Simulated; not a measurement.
**Spin valve Al(100) / 2 Fe(100) / 1 Al(100) / 2 Fe(100) / Al(100) and its spacer series**

Aim: conductance with parallel and antiparallel films against the spacer's thickness, first Al(100) / 2 Fe(100) / 1 Al(100) / 2 Fe(100) / Al(100).

Method: plane-wave DFT, PBE, PAW files, collinear spin; ballistic transport by layer matching (Landauer), zero bias; PAW set soft_1.

Report form: the programs' logs are mostly left out.

In doubt: warnings of the run leave room for a lower electronic state (steps 3, 7), so energies may not be the lowest and differences between runs may mislead.

## (1) The structure

The cell holds 14 atoms: 10 Al and 4 Fe. Its edges and angles: a = 2.862 Å, b = 2.862 Å, c = 25.989 Å, α = 90.0°, β = 90.0°, γ = 90.0°. It derives from Al and Fe. Regions: lead, 9 atoms (9 Al); films, 5 atoms (4 Fe and 1 Al). The structure is stacked along c, and the current runs across the ab planes.

## (2) Parallel, 1-layer spacer

Two magnetic films with parallel starting moments sit in the lead. A narrow smearing and a dense mesh are used since the coupling energy is a small difference of large numbers. Energies from -0.27 to 0.27 eV in steps of 0.036 eV cover the slope of the Fermi function at 300 K, so the program can form a conductance.

input.yaml

```yaml
crystal:
  lattice:
    - [2.862347037, 0.0, 0.0]
    - [0.0, 2.862347037, 0.0]
    - [0.0, 0.0, 25.9894980224]
  atoms:
    - { symbol: Al, position: [0.0, 0.0, 0.0389385166] }
    - { symbol: Al, position: [0.5, 0.5, 0.1168155498] }
    - { symbol: Al, position: [0.0, 0.0, 0.194692583] }
    - { symbol: Al, position: [0.5, 0.5, 0.2725696162] }
    - { symbol: Fe, position: [0.0, 0.0, 0.3391618413], spin: 3.0 }
    - { symbol: Fe, position: [0.5, 0.5, 0.3944692583], spin: 3.0 }
    - { symbol: Al, position: [0.0, 0.0, 0.4610614834] }
    - { symbol: Fe, position: [0.5, 0.5, 0.5276537085], spin: 3.0 }
    - { symbol: Fe, position: [0.0, 0.0, 0.5829611255], spin: 3.0 }
    - { symbol: Al, position: [0.5, 0.5, 0.6495533507] }
    - { symbol: Al, position: [0.0, 0.0, 0.7274303838] }
    - { symbol: Al, position: [0.5, 0.5, 0.805307417] }
    - { symbol: Al, position: [0.0, 0.0, 0.8831844502] }
    - { symbol: Al, position: [0.5, 0.5, 0.9610614834] }
magnetization:
  spin_polarized: true
kpoints:
  mp_grid: { grid: [14, 14, 1] }
hamiltonian:
  xc: pbe
  pseudopotentials: { kind: paw, paw: { folder: soft_1 } }
scf:
  occupations: { method: fermi_dirac, width: 0.05 }
output:
  transmission:
    leads: [[0, 1]]
    kmesh: [22, 22]
    e_range: [-0.27, 0.27]
    de: 0.036
  write_potential: true
  write_density: true
  volumetric_format: npy
```

The run is started by

```bash
$ dft run input.yaml --threads 8 --pin off --max-ram 15360MiB --backend cpu --events-out ev --progress --plain --runs-dir out
```

Elapsed: 92 s, on 8 threads of Intel Xeon at 2.70GHz, shared host; peak memory 1.4 GiB; 8.7 min of CPU time.

This step gave:

| Property | Result |
| --- | --- |
| free energy | -23297.6191 eV |
| energy at zero smearing | -23297.5818 eV |
| Fermi energy | 9.983 eV |
| magnetization | 8.030 μB |
| absolute magnetization | 9.229 μB |
| cell area | 8.193 Å² |
| step of the lead's potential | 19.2 meV |
| ballistic conductance of the lead | 1.57e15 S/m² |
| estimated errors of the lead's conductance | 0, 6.2, 0.1 % (band edges, k-mesh, distance from neutral) |
| lead conductance per cell | 1.660 G₀ |
| conductance of the junction | 3.57e14 S/m² |
| junction conductance per cell | 0.3776 G₀ |
| estimated errors of the junction's conductance | 0.1, 0, 12.4, 13.6, 0.4 % (energy step, band edges, k-mesh, leads' steps, distance from neutral) |
| area resistance that the stack adds (contact term taken off, spin by spin) | 2.106 fΩ m² |

Per spin. The transmission, zone mean by energy, zero at the Fermi level:

```tsv
energy (eV)	T up	T down
-0.270	0.374	0.317
-0.234	0.381	0.320
-0.198	0.439	0.292
-0.162	0.461	0.286
-0.126	0.420	0.266
-0.090	0.417	0.273
-0.054	0.429	0.275
-0.018	0.459	0.295
0.018	0.497	0.264
0.054	0.536	0.257
0.090	0.534	0.249
0.126	0.540	0.275
0.162	0.547	0.261
0.198	0.558	0.262
0.234	0.571	0.270
0.270	0.611	0.293
```

Per spin. Open channels, zone mean against energy, zero at the Fermi level:

```tsv
energy (eV)	lead up	lead down
-0.270	1.54	1.54
-0.234	1.54	1.54
-0.198	1.58	1.58
-0.162	1.66	1.65
-0.126	1.61	1.61
-0.090	1.61	1.59
-0.054	1.67	1.67
-0.018	1.69	1.69
0.018	1.65	1.62
0.054	1.62	1.62
0.090	1.65	1.65
0.126	1.65	1.65
0.162	1.64	1.67
0.198	1.62	1.62
0.234	1.63	1.63
0.270	1.64	1.64
```

Transmission over k1 and k2. At -0.0180 eV from the Fermi level (the log's summary may quote the solved energy on the other side of it), spin up.

Ten even steps from '_' (0.00) to '@' (2.00):
```
__%%++==++++++++**--==--==--**++++++++==++%%
%%++++--::::::..--__________--..::::::--++++
%%==--..____________..__..____________..--==
##++::__________________________________::++
**++::______________......______________::++
**++::____________....::....____________::++
##++..________......::::::......________..++
::**--________....::::::::::....________--**
__--________....::::------::::....________--
__==__..__....::::----==----::::....__..__==
__--______..::::::--======--::::::..______--
__==__..__....::::----==----::::....__..__==
__--________....::::------::::....________--
::**--________....::::::::::....________--**
##++..________......::::::......________..++
**++::____________....::....____________::++
**++::______________......______________::++
##++::__________________________________::++
%%==--..____________..__..____________..--==
%%++++--::::::..--__________--..::::::--++++
__%%++==++++++++**--==--==--**++++++++==++%%
@@__%%%%##****##::__________::##****##%%%%__
```
Columns: k1 (b1) from -0.5 to 0.455; rows upwards: k2 (b2) from -0.5 to 0.455.

Open channels over k1 and k2. At -0.0180 eV from the Fermi level (the log's summary may quote the solved energy on the other side of it), spin up.

Ten even steps from '0' (0.00) to '9' (4.00):
```
0977555555555555555779
9777555555222555555777
5777755222222222557777
5557752222222222257755
5555522225555522225555
5555222555555555222555
5552225222222222522255
5552225222222222522255
5552255222222222552255
5522255222222222552225
5522255222222222552225
5522255222222222552225
5552255222222222552255
5552225222222222522255
5552225222222222522255
5555222555555555222555
5555522225555522225555
5557752222222222257755
5777755222222222557777
9777555555222555555777
0977555555555555555779
9095555555555555555590
```
Columns: k1 (b1) from -0.5 to 0.455; rows upwards: k2 (b2) from -0.5 to 0.455.

The lead's potential steps by 19 meV from period to period, small in itself. The program estimates the junction's conductance to 12 % from the k-mesh, 0.4 % from the leads' distance from neutral and 14 % from their steps.

By hand: 1/G − 1/G_lead = 1/0.3570 − 1/1.569 = 2.16 fΩ m² with G in 10¹⁵ S/m².

## (3) Antiparallel, 1-layer spacer, alignment antiparallel

The second film's moments are reversed.

Changes to input.yaml since step 2:

```diff
@@ -13,4 +13,4 @@
     - { symbol: Al, position: [0.0, 0.0, 0.4610614834] }
-    - { symbol: Fe, position: [0.5, 0.5, 0.5276537085], spin: 3.0 }
-    - { symbol: Fe, position: [0.0, 0.0, 0.5829611255], spin: 3.0 }
+    - { symbol: Fe, position: [0.5, 0.5, 0.5276537085], spin: -3.0 }
+    - { symbol: Fe, position: [0.0, 0.0, 0.5829611255], spin: -3.0 }
     - { symbol: Al, position: [0.5, 0.5, 0.6495533507] }
@@ -38 +38,2 @@
   volumetric_format: npy
+  elf: true
```

The job ended after 90 s (8 threads; peak memory 1.4 GiB; 8.9 min of CPU time).

This step gave:

* free energy: -23297.5630 eV
* energy at zero smearing: -23297.5262 eV
* Fermi energy: 9.963 eV
* absolute magnetization: 9.374 μB
* step of the lead's potential: 13.1 meV
* estimated errors of the lead's conductance: 0, 6.2, 0.2 % (band edges, k-mesh, distance from neutral)
* lead conductance per cell: 1.661 G₀
* conductance of the junction: 3.61e14 S/m²
* junction conductance per cell: 0.3819 G₀
* estimated errors of the junction's conductance: 0, 0, 10.1, 11, 0.3 % (energy step, band edges, k-mesh, leads' steps, distance from neutral)
* area resistance that the stack adds (contact term taken off, spin by spin): 2.132 fΩ m²

Per spin. The transmission, zone mean by energy, zero at the Fermi level:

```tsv
energy (eV)	T up	T down
-0.270	0.295	0.295
-0.234	0.285	0.285
-0.198	0.278	0.278
-0.162	0.297	0.299
-0.126	0.303	0.302
-0.090	0.326	0.326
-0.054	0.363	0.363
-0.018	0.395	0.395
0.018	0.396	0.393
0.054	0.374	0.374
0.090	0.377	0.377
0.126	0.361	0.361
0.162	0.337	0.332
0.198	0.321	0.321
0.234	0.316	0.315
0.270	0.296	0.296
```

Transmission over k1 and k2. At -0.0180 eV from the Fermi level (the log's summary may quote the solved energy on the other side of it), spin up.

Ten even steps from '_' (0.00) to '@' (1.38):
```
__##==######++==##..______..##==++######==##
##==********++--....______....--++********==
####****++**==________..________==**++****##
++##**++**++________::##::________++**++**##
++##****++________..::::::..________++****##
++++++==__________..::::::..__________==++++
++==--____________..------..____________--==
..##..__________..==++++++==..__________..##
__....____......==__________==......____....
________::::::--++__________++--::::::______
______..##::::--++__________++--::::##..____
________::::::--++__________++--::::::______
__....____......==__________==......____....
..##..__________..==++++++==..__________..##
++==--____________..------..____________--==
++++++==__________..::::::..__________==++++
++##****++________..::::::..________++****##
++##**++**++________::##::________++**++**##
####****++**==________..________==**++****##
##==********++--....______....--++********==
__##==######++==##..______..##==++######==##
@@__####++++++++..__________..++++++++####__
```
Columns: k1 (b1) from -0.5 to 0.455; rows upwards: k2 (b2) from -0.5 to 0.455.

Transmission over k1 and k2. At -0.0180 eV from the Fermi level (the log's summary may quote the solved energy on the other side of it), spin down.

Values, 12 rows by 16 columns, each cell a mean:
```
0.56 0.80 0.93 0.95 0.81 0.58 0.46 0.10 0.05 0.16 0.56 0.61 0.86 0.96 0.88 0.82
0.98 0.93 0.83 0.82 0.57 0.08 0.03 0.14 0.41 0.11 0.03 0.19 0.68 0.82 0.84 0.98
0.78 0.87 0.79 0.40 0.07 0.01 0.07 0.29 0.42 0.23 0.03 0.01 0.10 0.56 0.81 0.90
0.65 0.59 0.22 0.01 0.01 0.02 0.17 0.42 0.48 0.38 0.11 0.01 0.01 0.04 0.32 0.65
0.20 0.35 0.06 0.08 0.12 0.24 0.43 0.28 0.29 0.29 0.45 0.16 0.12 0.05 0.11 0.43
0.03 0.04 0.20 0.57 0.34 0.49 0.43 0.03 0.05 0.02 0.61 0.41 0.34 0.57 0.10 0.06
0.06 0.14 0.08 0.23 0.26 0.41 0.41 0.03 0.02 0.04 0.56 0.32 0.26 0.19 0.08 0.15
0.48 0.52 0.06 0.01 0.02 0.07 0.33 0.54 0.59 0.51 0.24 0.04 0.02 0.01 0.14 0.65
0.73 0.75 0.59 0.13 0.02 0.00 0.09 0.31 0.36 0.26 0.04 0.00 0.02 0.26 0.65 0.77
0.89 0.93 0.82 0.73 0.28 0.02 0.03 0.24 0.57 0.18 0.01 0.06 0.39 0.80 0.82 0.99
0.90 0.86 0.88 0.84 0.77 0.33 0.19 0.08 0.09 0.11 0.21 0.45 0.82 0.84 0.89 0.84
0.67 0.66 1.00 0.89 0.76 0.65 0.37 0.06 0.04 0.09 0.49 0.69 0.79 0.94 0.95 0.57
```
Columns: k1 (b1) from -0.5 to 0.455; rows upwards: k2 (b2) from -0.5 to 0.455.

Spin density in the ca plane at fractional y = 0.000, with atoms of Al and Fe within 0.2 Å of it.

Ten even steps from '0' (-3.4 e/Å³) to '9' (3.9 e/Å³), each cell a mean:
```
44444444444444444444445686544444444444443113
44444444444444444444444555444444444444444334
44444444444444444444444444444444444444444444
44444444444444444444444444444444444444444444
44444444444444444444444444444444444444444444
44444444444444444444444454444444444444444444
44444444444444444444444565444444444444444224
44444444444444444444445797544444444444442003
```
Columns run along c (16.0 Å, from fractional 0.00 to 0.62 of the cell), rows up along a (2.9 Å). Atoms in or near the plane, at fractional coordinates: Al at (0.04, 0.00), Al at (0.19, 0.00), Fe at (0.34, 0.00), Al at (0.46, 0.00), Fe at (0.58, 0.00).

Electrostatic potential energy in the ca plane at fractional y = 0.000, with atoms of Al and Fe within 0.2 Å of it. With pseudopotentials it is smooth inside the atoms' cores, unlike the true potential.

Ten even steps from '0' (-43 eV) to '9' (12 eV), each cell a mean:
```
77997799999868977999994000499986897799972002
87666899999876668999997424799997676899985336
98888999999988889999999888999999888999999889
99999999999999999999999999999999999999999999
99889999999998899999999999999999989999999999
97777999999987678999998656899998777899997557
86786799999867867999996101699986787799983003
77997799999779986999994000389987998799961001
```
Columns run along c (16.0 Å, from fractional 0.00 to 0.62 of the cell; values clipped at the 3rd and 97th percentile), rows up along a (2.9 Å). Atoms in or near the plane, at fractional coordinates: Al at (0.04, 0.00), Al at (0.19, 0.00), Fe at (0.34, 0.00), Al at (0.46, 0.00), Fe at (0.58, 0.00).

Valence density in the ca plane at fractional y = 0.000, with atoms of Al and Fe within 0.2 Å of it. It is the smooth field of the valence electrons, not physical close to the nuclei.

Ten steps, logarithmic in the rise over the least value, from '0' (0 e/Å³) to '9' (27 e/Å³), each cell a mean:
```
00000000000000000000013798410000000000126886
00000000000000000000012454210000000100113553
00000000000000000000011111111001111100111111
00000000000000000000011111111000110001111111
00000000000000000000011111111001111001111111
00000000000000000000011233110011000100112332
00000000000000000000013676310000000000115774
00000000000000000000014898410000000000127996
```
Columns run along c (16.0 Å, from fractional 0.00 to 0.62 of the cell), rows up along a (2.9 Å). Atoms in or near the plane, at fractional coordinates: Al at (0.04, 0.00), Al at (0.19, 0.00), Fe at (0.34, 0.00), Al at (0.46, 0.00), Fe at (0.58, 0.00).

The conductance of the junction is 3.6e14 S/m², 1.2 % over the 3.6e14 S/m² of the last finished run, within the error estimates, leads' steps apart, of 12 and 10 %.

## (4) Magnetoresistance, 1-layer spacer

This step: plane-wave DFT, PBE, PAW files, collinear spin; ballistic transport by layer matching (Landauer), zero bias; (parallel - antiparallel) / antiparallel conductance; PAW set soft_1.

Numbers from this step:

| Item | Value |
| --- | --- |
| parallel | 3.57e14 |
| antiparallel | 3.61e14 |
| magnetoresistance | -1.143 % |

Parallel films pass 0.357 and antiparallel ones 0.361×10¹⁵ S/m², a magnetoresistance of -1.1 %.

## (5) Coupling energy, 1-layer spacer

This step: plane-wave DFT, PBE, PAW files, collinear spin; ballistic transport by layer matching (Landauer), zero bias; (E parallel - E antiparallel) / 2A, printed in mJ/m^2; PAW set soft_1.

This step gave:

* E parallel less E antiparallel: -0.05560 eV
* coupling of the two films: -54.36 mJ/m²

The parallel state lies lower, by 56 meV per cell.

## (6) Parallel, 2-layer spacer, spacer layers 2

The spacer grows to 2 layers, parallel moments first.

This step: plane-wave DFT, PBE, PAW files, collinear spin; ballistic transport by layer matching (Landauer), zero bias; PAW set soft_1.

System of this step: Al(100) / 2 Fe(100) / 2 Al(100) / 2 Fe(100) / Al(100). The cell holds 14 atoms: 10 Al and 4 Fe. Its edges and angles: a = 2.862 Å, b = 2.862 Å, c = 25.989 Å, α = 90.0°, β = 90.0°, γ = 90.0°. It derives from Al and Fe. Regions: lead, 8 atoms (8 Al); films, 6 atoms (4 Fe and 2 Al). The structure is stacked along c, and the current runs across the ab planes.

Changes to input.yaml since step 3:

```diff
@@ -13,5 +13,5 @@
     - { symbol: Al, position: [0.0, 0.0, 0.4610614834] }
-    - { symbol: Fe, position: [0.5, 0.5, 0.5276537085], spin: -3.0 }
-    - { symbol: Fe, position: [0.0, 0.0, 0.5829611255], spin: -3.0 }
-    - { symbol: Al, position: [0.5, 0.5, 0.6495533507] }
+    - { symbol: Al, position: [0.5, 0.5, 0.5389385166] }
+    - { symbol: Fe, position: [0.0, 0.0, 0.6055307417], spin: 3.0 }
+    - { symbol: Fe, position: [0.5, 0.5, 0.6608381587], spin: 3.0 }
     - { symbol: Al, position: [0.0, 0.0, 0.7274303838] }
@@ -38,2 +38 @@
   volumetric_format: npy
-  elf: true
```

Elapsed: 88 s, on 8 threads; peak memory 1.4 GiB; 8.1 min of CPU time.

This step gave:

- free energy: -23297.5711 eV
- energy at zero smearing: -23297.5368 eV
- Fermi energy: 9.998 eV
- magnetization: 8.166 μB
- absolute magnetization: 9.383 μB
- step of the lead's potential: 18.6 meV
- lead conductance per cell: 1.662 G₀
- conductance of the junction: 3.55e14 S/m²
- junction conductance per cell: 0.3757 G₀
- estimated errors of the junction's conductance: 0.2, 0, 12.7, 16.6, 0.1 % (energy step, band edges, k-mesh, leads' steps, distance from neutral)
- area resistance that the stack adds (contact term taken off, spin by spin): 2.151 fΩ m²

Per spin. The transmission, zone mean by energy, zero at the Fermi level:

```tsv
energy (eV)	T up	T down
-0.270	0.384	0.352
-0.234	0.393	0.337
-0.198	0.386	0.307
-0.162	0.381	0.323
-0.126	0.380	0.313
-0.090	0.389	0.326
-0.054	0.435	0.310
-0.018	0.461	0.303
0.018	0.434	0.338
0.054	0.444	0.300
0.090	0.453	0.293
0.126	0.449	0.307
0.162	0.462	0.283
0.198	0.465	0.277
0.234	0.459	0.273
0.270	0.476	0.266
```

The conductance of the junction is 3.6e14 S/m², 1.6 % under the 3.6e14 S/m² of the last finished run, within the error estimates, leads' steps apart, of 10 and 13 %. The estimate from the leads' steps, 17 %, is larger still.

## (7) Antiparallel, 2-layer spacer, spacer layers 2, alignment antiparallel

Changes to input.yaml since step 6:

```diff
@@ -14,4 +14,4 @@
     - { symbol: Al, position: [0.5, 0.5, 0.5389385166] }
-    - { symbol: Fe, position: [0.0, 0.0, 0.6055307417], spin: 3.0 }
-    - { symbol: Fe, position: [0.5, 0.5, 0.6608381587], spin: 3.0 }
+    - { symbol: Fe, position: [0.0, 0.0, 0.6055307417], spin: -3.0 }
+    - { symbol: Fe, position: [0.5, 0.5, 0.6608381587], spin: -3.0 }
     - { symbol: Al, position: [0.0, 0.0, 0.7274303838] }
```

Wall time 95 s (8 threads); peak memory 1.4 GiB; 9.2 min of CPU time.

This step gave:

```yaml
free_energy: -23297.4978 eV
energy_at_zero_smearing: -23297.4631 eV
fermi_energy: 10.00 eV
absolute_magnetization: 9.362 μB
step_of_the_lead_s_potential: 19.2 meV
estimated_errors_of_the_lead_s_conductance: 0, 6.2, 0.1 % (band edges, k-mesh, distance from neutral)
lead_conductance_per_cell: 1.660 G₀
conductance_of_the_junction: 3.10e14 S/m²
junction_conductance_per_cell: 0.3274 G₀
estimated_errors_of_the_junction_s_conductance: 0.1, 0, 13.3, 18, 0.1 % (energy step, band edges, k-mesh, leads' steps, distance from neutral)
area_resistance_that_the_stack_adds_contact_term_taken_off_spin_by_spin: 2.593 fΩ m²
```

Per spin. Table of transmission, zone mean by energy, zero at the Fermi level:

```tsv
energy (eV)	T up	T down
-0.270	0.377	0.377
-0.234	0.359	0.359
-0.198	0.357	0.357
-0.162	0.365	0.365
-0.126	0.359	0.359
-0.090	0.353	0.353
-0.054	0.329	0.329
-0.018	0.324	0.324
0.018	0.317	0.317
0.054	0.333	0.333
0.090	0.326	0.326
0.126	0.329	0.329
0.162	0.336	0.336
0.198	0.281	0.281
0.234	0.253	0.253
0.270	0.246	0.246
```

The conductance of the junction is 3.1e14 S/m², 13 % under the 3.6e14 S/m² of the last finished run, within the error estimates, leads' steps apart, of 13 and 13 %. The estimate from the leads' steps, 18 %, is larger still.

## (8) Magnetoresistance, 2-layer spacer

This step: plane-wave DFT, PBE, PAW files, collinear spin; ballistic transport by layer matching (Landauer), zero bias; (parallel - antiparallel) / antiparallel conductance; PAW set soft_1.

Numbers from this step:

- parallel: 3.55e14
- antiparallel: 3.10e14
- magnetoresistance: 14.74 %

Parallel films pass 0.355 and antiparallel ones 0.310×10¹⁵ S/m², a magnetoresistance of 15 %: one spin passes both films easily only when they are parallel.

## (9) Coupling energy, 2-layer spacer

This step: plane-wave DFT, PBE, PAW files, collinear spin; ballistic transport by layer matching (Landauer), zero bias; (E parallel - E antiparallel) / 2A, printed in mJ/m^2; PAW set soft_1.

This step gave:

```yaml
e_parallel_less_e_antiparallel: -0.07379 eV
coupling_of_the_two_films: -72.15 mJ/m²
```

The parallel state lies lower, by 74 meV per cell.

(Part 1 of 2 ends here.)

[Logs are printed without paths, hosts, clocks, repeated set-up lines and the standing remarks that a program may print on its own settings, such as how far it seeks lower states.]

[Hosts, paths, dates, database ids (printed as entryN), source tags and the programs' standing remarks are cut or masked in the printed files.]
